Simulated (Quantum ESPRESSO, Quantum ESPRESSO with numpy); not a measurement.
# Calculated records

```
Carriers in PbF2 (invented, CdI2 type)
1.0
     3.98281    0.00000    0.00000
    -1.99140    3.44921    0.00000
     0.00000    0.00000    5.08007
Pb F
1 2
Direct
  0.00000 0.00000 0.00000
  0.33333 0.66667 0.19756
  0.66667 0.33333 0.80244
# method: DFT PBE, scalar-relativistic, plane waves, SSSP efficiency pseudopotentials
# program: Quantum ESPRESSO 7.5 and Quantum ESPRESSO with numpy post-processing
# settings of one run: cutoff 60 Ry, 6×6×4 k-mesh, fixed occupations, SCF threshold 1.00e-11 Ry
# cost: 6 runs, 12 min in all on 4 MPI ranks of Arm Neoverse V1, shared host (the runs of this entry)
# notes: The structure was built from a prototype and need not be the compound’s stable phase. Semilocal functionals usually give gaps that are too small, and light masses that are too light along with them. Spin–orbit coupling is left out, which can shift and split bands of the heavier elements. The structure was built on a prototype and is not known to exist; its stability against other structures was not tested.
# gap: 3.044 eV, indirect
# valence-band maximum: H
# conduction-band minimum: A
# electron masses (mₑ): 0.693, 0.902, 0.902
# hole masses (mₑ): 1.81, 1.81, 25.7
# hole valleys: 2
# Seebeck coefficient at 300 K, n-type 1e19 cm⁻³ (x, y, z): -275, -275, -276 µV/K
# Seebeck coefficient at 300 K, p-type 1e19 cm⁻³ (x, y, z): 558, 558, 458 µV/K
```

[Launcher and loader lines and one remark on files are left out of these logs.]

[Logs are printed without paths, hosts, clocks, repeated set-up lines and the standing remarks that a program may print on its own settings, such as how far it seeks lower states.]

[Hosts, paths, dates, database ids (printed as entryN), source tags and the programs' standing remarks are cut or masked in the printed files.]
